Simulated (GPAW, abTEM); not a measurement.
# TaS2 monolayer, O on a S site: the scripts behind a bonding study

Short scripts, each with its output. The sheet lies in the middle of a cell with vacuum above and below.

## Step 1: Relax the structure

```text
cell
1.0
    10.020000000    0.000000000    0.000000000
     0.000000000   11.570099395    0.000000000
     0.000000000    0.000000000   12.330000000
Ta S O
12 23 1
Direct
0.003242206 0.998942522 0.499143274
0.166168921 0.252527390 0.496658328
0.000084259 0.501007451 0.498214730
0.164798863 0.749536930 0.500860268
0.331103173 0.000405209 0.502692299
0.498728552 0.250330015 0.503406740
0.332916379 0.501014033 0.501360881
0.499405004 0.750844449 0.499877418
0.666986102 0.001514540 0.500511979
0.832932619 0.250322489 0.500665128
0.669059716 0.500320060 0.499391265
0.834726611 0.749227096 0.501986225
0.164525013 0.084829271 0.623192962
0.170149325 0.082017516 0.373591304
0.999356453 0.332669459 0.628765238
0.997804608 0.333035275 0.371649865
0.168951544 0.584891817 0.627741272
0.168464782 0.582151446 0.372874468
0.998619440 0.832647508 0.625811561
0.998312963 0.832173022 0.373053261
0.501481126 0.083001728 0.625486409
0.498508666 0.086258900 0.373156217
0.333573172 0.334400227 0.627413091
0.332630240 0.331358384 0.372507149
0.498494216 0.585499033 0.373905807
0.335592075 0.835960479 0.630471331
0.330545915 0.830837047 0.372255530
0.829297004 0.082804031 0.628269221
0.833792604 0.084650541 0.372713174
0.667062474 0.333539051 0.625838342
0.667420287 0.333543913 0.374905894
0.832058422 0.584065383 0.627051647
0.832646999 0.583408695 0.372068125
0.667472039 0.834359389 0.625150184
0.667004755 0.834613454 0.371526844
0.501858487 0.583826998 0.628361948
```

```python
from ase.constraints import FixSymmetry
from ase.filters import FrechetCellFilter
from ase.io import read, write
from ase.optimize import BFGS
from ase.parallel import parprint
from gpaw import GPAW, PW, FermiDirac

atoms = read("start.vasp")
atoms.calc = GPAW(mode=PW(400), xc="PBE", kpts={"size": (1, 1, 1), "gamma": True},
                 occupations=FermiDirac(0.05), maxiter=160, symmetry={"tolerance": 1e-5}, txt="relax.txt")
BFGS(atoms, maxstep=0.15).run(fmax=0.05, steps=35)
parprint("cell  %.4f %.4f %.4f  %.2f %.2f %.2f" % tuple(atoms.cell.cellpar()))
parprint("volume %.3f A^3, largest force %.3f eV/A, largest stress %.2f GPa" % (atoms.get_volume(), abs(atoms.get_forces()).max(), 160.218 * abs(atoms.get_stress()[[0, 1, 5]]).max()))
atoms.set_constraint()
write("relaxed.vasp", atoms, direct=True)
```

```console
$ OMP_NUM_THREADS=1 mpirun -n 4 gpaw python run.py > gpaw.log
```

```text
      Step        Energy          fmax
BFGS:    0     -253.329296        4.626635
BFGS:    1     -253.869352        4.393276
BFGS:    2     -254.793705        3.143984
BFGS:    3     -255.261115        1.218874
BFGS:    4     -255.337780        0.952379
BFGS:    5     -255.404682        0.790734
BFGS:    6     -255.500402        0.229822
BFGS:    7     -255.508779        0.217533
BFGS:    8     -255.543553        0.209159
BFGS:    9     -255.553958        0.215356
BFGS:   10     -255.579822        0.234335
BFGS:   11     -255.590862        0.225047
BFGS:   12     -255.599483        0.140720
BFGS:   13     -255.602308        0.131285
BFGS:   14     -255.606878        0.099502
BFGS:   15     -255.609033        0.092022
BFGS:   16     -255.611350        0.073097
BFGS:   17     -255.613299        0.075314
BFGS:   18     -255.615032        0.085554
BFGS:   19     -255.616242        0.080239
BFGS:   20     -255.617194        0.054416
BFGS:   21     -255.617966        0.056434
BFGS:   22     -255.618601        0.043311
cell  10.0200 11.5701 12.3300  90.00 90.00 90.00
volume 1429.446 A^3, largest force 0.036 eV/A, largest stress 2.44 GPa
```

Time: 8.6 min on 4 cores of Arm Neoverse V2 (shared host), peak memory 1.3 GiB.

## Step 2: Build the all-electron density and subtract free atoms

```text
cell
1.0
    10.020000000    0.000000000    0.000000000
     0.000000000   11.570099395    0.000000000
     0.000000000    0.000000000   12.330000000
Ta S O
12 23 1
Direct
0.000062345 0.003143442 0.502410995
0.166181357 0.248185938 0.503762083
0.999792685 0.507141732 0.504571891
0.165734507 0.751807225 0.500421699
0.334597220 0.996022514 0.502379531
0.499844593 0.256375408 0.502270505
0.344369840 0.505486786 0.502336845
0.499822900 0.751332210 0.491652106
0.665500956 0.996048344 0.502329613
0.833465431 0.248411904 0.503830361
0.655290505 0.505273320 0.502358566
0.834130384 0.752095661 0.500643240
0.168301146 0.081203498 0.629714200
0.167646066 0.083061834 0.375898234
0.999847835 0.335612800 0.629586509
0.999759377 0.336203170 0.378649633
0.171534667 0.582822688 0.628828839
0.168003428 0.581159377 0.376405407
0.000114245 0.831016539 0.627273786
0.999990773 0.833487662 0.374978867
0.500052598 0.084382541 0.626763560
0.500022498 0.084717210 0.377986540
0.332326519 0.336729164 0.629488499
0.330093576 0.334242780 0.376786034
0.499763106 0.581225147 0.359821487
0.338754461 0.825164329 0.626242054
0.333005567 0.832813303 0.370435880
0.831775757 0.081359878 0.629755330
0.832388618 0.083067929 0.375890730
0.667382150 0.336676926 0.629520496
0.669409710 0.334292085 0.376727572
0.828181227 0.582958325 0.628808075
0.831436706 0.581294503 0.376612876
0.661074319 0.825180881 0.626271261
0.666840148 0.832817250 0.370533196
0.500003715 0.582504886 0.579980972
```

```python
import numpy as np
from ase.io import read
from ase.units import Bohr
from gpaw import GPAW, PW, FermiDirac
from gpaw.calculator import GPAW as OldGPAW
from gpaw.mpi import serial_comm, world
from scipy.special import erfc
from scipy.spatial import cKDTree

atoms = read("cell.vasp")
atoms.calc = GPAW(mode=PW(500), xc="PBE", kpts={"size": (2, 1, 1), "gamma": True},
                 occupations=FermiDirac(0.05), maxiter=160, symmetry={"tolerance": 1e-5}, txt="scf.txt")
atoms.get_potential_energy()
rho = atoms.calc.get_all_electron_density(gridrefinement=2)
moments = atoms.get_magnetic_moments() if atoms.calc.get_number_of_spins() == 2 else np.zeros(len(atoms))
total = atoms.get_magnetic_moment() if moments.any() else 0.0
if world.rank == 0:
    free = OldGPAW(mode=PW(500), xc="PBE", txt=None, communicator=serial_comm)
    neutral = atoms.copy()
    neutral.set_initial_magnetic_moments(None)
    free.initialize(neutral)
    free.set_positions(neutral)
    drho = rho - free.get_all_electron_density(gridrefinement=2)
    # GPAW starts from confined atoms: exchange their smooth part for that of the datasets' free atoms
    h = np.stack(np.meshgrid(*[np.fft.fftfreq(n, 1 / n) for n in drho.shape], indexing="ij"), -1)
    gabs = np.linalg.norm(h @ atoms.cell.reciprocal(), axis=-1)
    tails = np.fft.fftn(free.get_pseudo_density(gridrefinement=2))
    g, form, v0 = np.linspace(0, gabs.max(), 1500), {}, 0
    for e in set(atoms.symbols):
        idx = atoms.symbols.search(e)
        d = free.setups[idx[0]].data
        r, w = d.rgd.r_g * Bohr, d.rgd.r_g**2 * d.rgd.dr_g
        j0 = np.sinc(2 * g[:, None] * r)
        smooth = sum(f * p**2 for f, p in zip(d.f_j, d.phit_jg)) + np.sqrt(4 * np.pi) * d.nct_g
        full = sum(f * p**2 for f, p in zip(d.f_j, d.phi_jg)) + np.sqrt(4 * np.pi) * d.nc_g
        phase = sum(np.exp(-2j * np.pi * h @ s) for s in atoms.get_scaled_positions()[idx])
        tails -= np.interp(gabs, g, j0 @ (smooth * w)) * phase * drho.size / atoms.get_volume()
        form[e] = j0 @ (full * w)
        v0 += 2 * np.pi / 3 * 14.3996 * (full * w * r**2).sum() * len(idx)  # V A^3
    tails *= 0.5 * erfc((gabs - 1.8) / 0.25)  # the tails differ at long wavelengths alone
    drho += np.fft.ifftn(tails).real  # crystal minus superposed spherical free atoms
    np.save("drho.npy", drho)
    dv = atoms.get_volume() / drho.size
    print("grid", drho.shape, " electrons %.3f" % (rho.sum() * dv), " moved by bonding %.3f e" % (abs(drho).sum() * dv / 2))
    pts = np.indices(drho.shape).reshape(3, -1).T / drho.shape @ atoms.cell
    shifts = (np.indices((3, 3, 3)).reshape(3, -1).T - 1) @ atoms.cell
    images = (atoms.positions[None] + shifts[:, None]).reshape(-1, 3)
    dist, idx = cKDTree(images).query(pts, k=4)
    out = drho.ravel()[dist[:, 0] > 0.5]
    print("deformation density beyond 0.5 A of the nuclei: max %.3f, min %.3f e/A^3" % (out.max(), out.min()))
    tie = dist < dist[:, :1] + 1e-4
    q = -np.bincount((idx % len(atoms))[tie], (drho.ravel()[:, None] / tie.sum(1, keepdims=True) * tie)[tie], len(atoms)) * dv
    print("atom        x       y       z   Voronoi charge  moment")
    for a, s, c, m in zip(atoms, atoms.get_scaled_positions(), q, moments):
        print("%-2s%-3d %7.4f %7.4f %7.4f %10.3f %10.2f" % (a.symbol, a.index + 1, *s, c, m))
    np.savez("free.npz", g=g, **form)
    print("mean inner potential of superposed free atoms %.3f V" % (v0 / atoms.get_volume()))
    print("total magnetic moment %.3f muB" % total)
```

```console
$ OMP_NUM_THREADS=1 mpirun -n 4 gpaw python run.py > gpaw.log
```

```text
grid (108, 120, 128)  electrons 1252.000  moved by bonding 8.350 e
deformation density beyond 0.5 A of the nuclei: max 0.267, min -0.177 e/A^3
atom        x       y       z   Voronoi charge  moment
Ta1    0.0001  0.0031  0.5024      0.292       0.00
Ta2    0.1662  0.2482  0.5038      0.321       0.00
Ta3    0.9998  0.5071  0.5046      0.345       0.00
Ta4    0.1657  0.7518  0.5004      0.290       0.00
Ta5    0.3346  0.9960  0.5024      0.304       0.00
Ta6    0.4998  0.2564  0.5023      0.306       0.00
Ta7    0.3444  0.5055  0.5023      0.358       0.00
Ta8    0.4998  0.7513  0.4917      0.330       0.00
Ta9    0.6655  0.9960  0.5023      0.305       0.00
Ta10   0.8335  0.2484  0.5038      0.321       0.00
Ta11   0.6553  0.5053  0.5024      0.358       0.00
Ta12   0.8341  0.7521  0.5006      0.291       0.00
S 13   0.1683  0.0812  0.6297     -0.157       0.00
S 14   0.1676  0.0831  0.3759     -0.155       0.00
S 15   0.9998  0.3356  0.6296     -0.162       0.00
S 16   0.9998  0.3362  0.3786     -0.156       0.00
S 17   0.1715  0.5828  0.6288     -0.159       0.00
S 18   0.1680  0.5812  0.3764     -0.159       0.00
S 19   0.0001  0.8310  0.6273     -0.152       0.00
S 20   1.0000  0.8335  0.3750     -0.155       0.00
S 21   0.5001  0.0844  0.6268     -0.160       0.00
S 22   0.5000  0.0847  0.3780     -0.159       0.00
S 23   0.3323  0.3367  0.6295     -0.163       0.00
S 24   0.3301  0.3342  0.3768     -0.158       0.00
S 25   0.4998  0.5812  0.3598     -0.165       0.00
S 26   0.3388  0.8252  0.6262     -0.157       0.00
S 27   0.3330  0.8328  0.3704     -0.148       0.00
S 28   0.8318  0.0814  0.6298     -0.154       0.00
S 29   0.8324  0.0831  0.3759     -0.152       0.00
S 30   0.6674  0.3367  0.6295     -0.160       0.00
S 31   0.6694  0.3343  0.3767     -0.156       0.00
S 32   0.8282  0.5830  0.6288     -0.162       0.00
S 33   0.8314  0.5813  0.3766     -0.162       0.00
S 34   0.6611  0.8252  0.6263     -0.154       0.00
S 35   0.6668  0.8328  0.3705     -0.145       0.00
O 36   0.5000  0.5825  0.5800     -0.211       0.00
mean inner potential of superposed free atoms 9.133 V
total magnetic moment 0.000 muB
```

Time: 3.9 min.

## Step 3: Image through focus

```python
import abtem
import numpy as np
from ase.build import make_supercell
from ase.io import read

abtem.config.set({"dask.lazy": False, "fft": "fftw", "diagnostics.progress_bar": False})
M = [[1, 0, 0], [0, 1, 0], [0, 0, 1]]  # rows: x, y and beam direction in the primitive cell's axes
unit = make_supercell(read("cell.vasp"), M)
unit.set_cell(list(unit.cell.lengths()) + [90, 90, 90], scale_atoms=True)
unit.positions[:, 2] += 0.2790  # keeps atomic planes off the slice boundaries
unit.wrap()
slab = unit * (1, 1, 1)
print(slab.get_chemical_formula(), "| box %.2f x %.2f x %.2f A" % tuple(slab.cell.lengths()))

# change of the potential by bonding, from the DFT deformation density (Poisson's equation term by term)
drho = np.load("drho.npy")
prim = read("cell.vasp")
h = np.stack(np.meshgrid(*[np.fft.fftfreq(n, 1 / n) for n in drho.shape], indexing="ij"), -1).reshape(-1, 3).astype(int)
g2 = ((h @ prim.cell.reciprocal()) ** 2).sum(1)
keep = (g2 > 0) & (g2 < 2.5**2)
shape = (126, 145, 72)
vg = np.zeros(shape, complex)
hm = h[keep] @ np.array(M).T
move = np.exp(-2j * np.pi * hm[:, 2] * (0.2790 / unit.cell[2, 2] - 0.5 / shape[2]))  # the same shift, sampled at mid-points
vg[tuple(hm.T % np.array(shape)[:, None])] = -14.3996 / np.pi * (np.fft.fftn(drho).ravel() / drho.size)[keep] / g2[keep] * move
dV = np.fft.ifftn(vg).real * vg.size
dV -= dV[:, :, 0].mean()  # zero in the vacuum
dV = dV.reshape(126, 145, 12, 6).mean(3) * unit.cell[2, 2] / 12  # V A, projected in each slice
dV = np.tile(dV.transpose(2, 0, 1), (1, 1, 1))


def build(atoms):
    p = abtem.Potential(atoms, gpts=(126, 145), slice_thickness=[slab.cell[2, 2] / 12] * 12,
                        parametrization="lobato", projection="finite", exit_planes=6).build()
    p.array[:] += BONDING * dV
    return p


def potentials():
    yield build(slab)  # atoms at rest


for label, BONDING in (("IAM", 0.0), ("DFT", 1.0)):
    print("=====", label)
    potential = build(slab)
    print("grid", potential.gpts, "slices", potential.num_slices)
    thickness = potential.exit_thicknesses
    columns = [  # name, x, y (A)
        ("SO", 5.009, 6.732),
        ("Ta_1st", 6.566, 5.846),
        ("S2_2nd", 6.653, 9.592),
        ("Ta_3rd", 5.008, 2.966),
        ("Ta_far", 0.001, 0.036),
        ("S2_far", 8.337, 0.951),
        ("void", 0.000, 2.025),
    ]
    waves = [abtem.PlaneWave(energy=80000).multislice(p) for p in potentials()]
    stack = []
    for defocus in [-200, -130, -40.0, 130, 200]:
        ctf = abtem.CTF(energy=80000, Cs=-80000, defocus=defocus, focal_spread=40, semiangle_cutoff=35)
        ims = [w.apply_ctf(ctf).intensity() for w in waves]
        im = sum(ims[1:], ims[0]) / len(ims)
        a = im.array.reshape(len(thickness), 1, -1, 1, im.array.shape[-1] // 1).mean(axis=(1, 3))
        a = a / im.array[0].mean()
        stack.append(a)
        print("defocus %.0f A: intensity at the columns, vacuum = 1" % defocus)
        print("  t (A)     min     max" + "".join("%10s" % c[0][:9] for c in columns))
        for t, b in list(zip(thickness, a))[1:]:
            at = [b[round(x / im.sampling[0]) % b.shape[0], round(y / im.sampling[1]) % b.shape[1]] for _, x, y in columns]
            print("%7.1f %7.3f %7.3f" % (t, b.min(), b.max()) + "".join("%10.3f" % v for v in at))
    print("Scherzer defocus %.0f A, point resolution %.2f A" % (ctf.scherzer_defocus, ctf.point_resolution))
    np.save(label + "_hrtem.npy", np.array(stack))
```

```console
$ python run.py
```

```text
OS23Ta12 | box 10.02 x 11.57 x 12.33 A
===== IAM
grid (126, 145) slices 12
defocus -200 A: intensity at the columns, vacuum = 1
  t (A)     min     max        SO    Ta_1st    S2_2nd    Ta_3rd    Ta_far    S2_far      void
    6.2   0.947   1.077     1.076     1.041     1.075     1.040     1.041     1.075     1.037
   12.3   0.842   1.273     1.126     1.216     1.157     1.224     1.213     1.181     1.136
defocus -130 A: intensity at the columns, vacuum = 1
  t (A)     min     max        SO    Ta_1st    S2_2nd    Ta_3rd    Ta_far    S2_far      void
    6.2   0.834   1.093     1.080     0.918     1.074     0.915     0.915     1.084     0.844
   12.3   0.519   1.187     0.917     0.993     0.943     0.957     0.962     0.941     0.521
defocus -40 A: intensity at the columns, vacuum = 1
  t (A)     min     max        SO    Ta_1st    S2_2nd    Ta_3rd    Ta_far    S2_far      void
    6.2   0.962   1.112     1.109     1.017     1.109     1.021     1.019     1.111     0.977
   12.3   0.889   1.244     1.161     1.175     1.233     1.186     1.176     1.238     0.941
defocus 130 A: intensity at the columns, vacuum = 1
  t (A)     min     max        SO    Ta_1st    S2_2nd    Ta_3rd    Ta_far    S2_far      void
    6.2   0.850   1.078     0.852     0.967     0.856     0.973     0.972     0.850     1.040
   12.3   0.676   1.185     0.703     0.730     0.688     0.734     0.741     0.678     1.101
defocus 200 A: intensity at the columns, vacuum = 1
  t (A)     min     max        SO    Ta_1st    S2_2nd    Ta_3rd    Ta_far    S2_far      void
    6.2   0.947   1.079     1.064     1.044     1.063     1.043     1.044     1.069     1.047
   12.3   0.841   1.252     1.183     1.232     1.130     1.220     1.230     1.141     1.127
Scherzer defocus -71 A, point resolution 0.99 A
===== DFT
grid (126, 145) slices 12
defocus -200 A: intensity at the columns, vacuum = 1
  t (A)     min     max        SO    Ta_1st    S2_2nd    Ta_3rd    Ta_far    S2_far      void
    6.2   0.947   1.076     1.074     1.042     1.074     1.041     1.042     1.074     1.038
   12.3   0.841   1.278     1.123     1.220     1.154     1.228     1.217     1.176     1.135
defocus -130 A: intensity at the columns, vacuum = 1
  t (A)     min     max        SO    Ta_1st    S2_2nd    Ta_3rd    Ta_far    S2_far      void
    6.2   0.836   1.088     1.073     0.921     1.068     0.917     0.918     1.078     0.847
   12.3   0.523   1.185     0.904     1.001     0.931     0.964     0.968     0.928     0.525
defocus -40 A: intensity at the columns, vacuum = 1
  t (A)     min     max        SO    Ta_1st    S2_2nd    Ta_3rd    Ta_far    S2_far      void
    6.2   0.963   1.109     1.106     1.019     1.106     1.023     1.021     1.108     0.979
   12.3   0.891   1.237     1.149     1.180     1.226     1.191     1.180     1.231     0.944
defocus 130 A: intensity at the columns, vacuum = 1
  t (A)     min     max        SO    Ta_1st    S2_2nd    Ta_3rd    Ta_far    S2_far      void
    6.2   0.855   1.077     0.857     0.965     0.860     0.970     0.969     0.855     1.037
   12.3   0.685   1.182     0.712     0.725     0.697     0.730     0.736     0.688     1.095
defocus 200 A: intensity at the columns, vacuum = 1
  t (A)     min     max        SO    Ta_1st    S2_2nd    Ta_3rd    Ta_far    S2_far      void
    6.2   0.947   1.077     1.064     1.044     1.061     1.043     1.045     1.068     1.048
   12.3   0.840   1.257     1.179     1.236     1.125     1.225     1.233     1.138     1.127
Scherzer defocus -71 A, point resolution 0.99 A
```

Time: 6.3 s on 1 core of Arm Neoverse V2 (shared host), peak memory 0.4 GiB.

[Outputs are excerpts: Python notices, other lines and further rows are left out; steps that failed or that the build refused (PBEsol, TPSS) are not shown.]

[Logs are printed without paths, hosts, clocks, repeated set-up lines and the standing remarks that a program may print on its own settings, such as how far it seeks lower states.]
